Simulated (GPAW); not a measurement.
Two runs on SbP (buckled honeycomb monolayer).

The cell holds 2 atoms: 1 P and 1 Sb. Its edges and angles: a = 3.727 Å, b = 3.727 Å, c = 12.300 Å, α = 90.0°, β = 90.0°, γ = 120.0°. Vacuum lies along c.

```xyz
2
Lattice="3.7275 0.0000 0.0000 -1.8637 3.2281 0.0000 0.0000 0.0000 12.3000" Properties=species:S:1:pos:R:3
P     0.0000    2.1521    5.4325
Sb    1.8637    1.0760    6.8675
```

The structure was relaxed with PBE. The runs that relaxed it are not among those shown. Spin-orbit coupling is left out unless a run names it.

The first (GPAW, one-shot HSE06 on PBE, PAW, 9×9×1 mesh, static) moved the gap on the mesh from 1.74 eV to 2.29 eV.

What gap does the second give (GPAW, one-shot Hartree-Fock on PBE, PAW, 9×9×1 mesh, static)?

6.42 eV, that is +4.13 eV from the first. Without screening, exchange opens the gap far too much.

Wall times in the study that this comes from, which may hold more runs than are used here (GPAW, SbP, 2 atoms, k-mesh 9×9×1, cutoff 450 eV), all on 4 MPI ranks of Arm Neoverse V1, shared host:

| run | level | wall time |
| --- | --- | --- |
| SCF | PBE | 6.4 s |
| hybrid levels | HSE06 on PBE | 4.2 s |
| hybrid levels | Hartree-Fock on PBE | 4.8 s |

Each time is that of one step. Some steps read the files of earlier runs, which need not all be listed here.

[Paths, hosts, dates, memory and timing lines, banners, echoed tables and standing remarks are left out of the program output.]

[Logs are printed without paths, hosts, clocks, repeated set-up lines and the standing remarks that a program may print on its own settings, such as how far it seeks lower states.]

[Runs of the session that timed out or met a known fault of the program may be left out.]

[Hosts, paths, dates, database ids (printed as entryN), source tags and the programs' standing remarks are cut or masked in the printed files.]
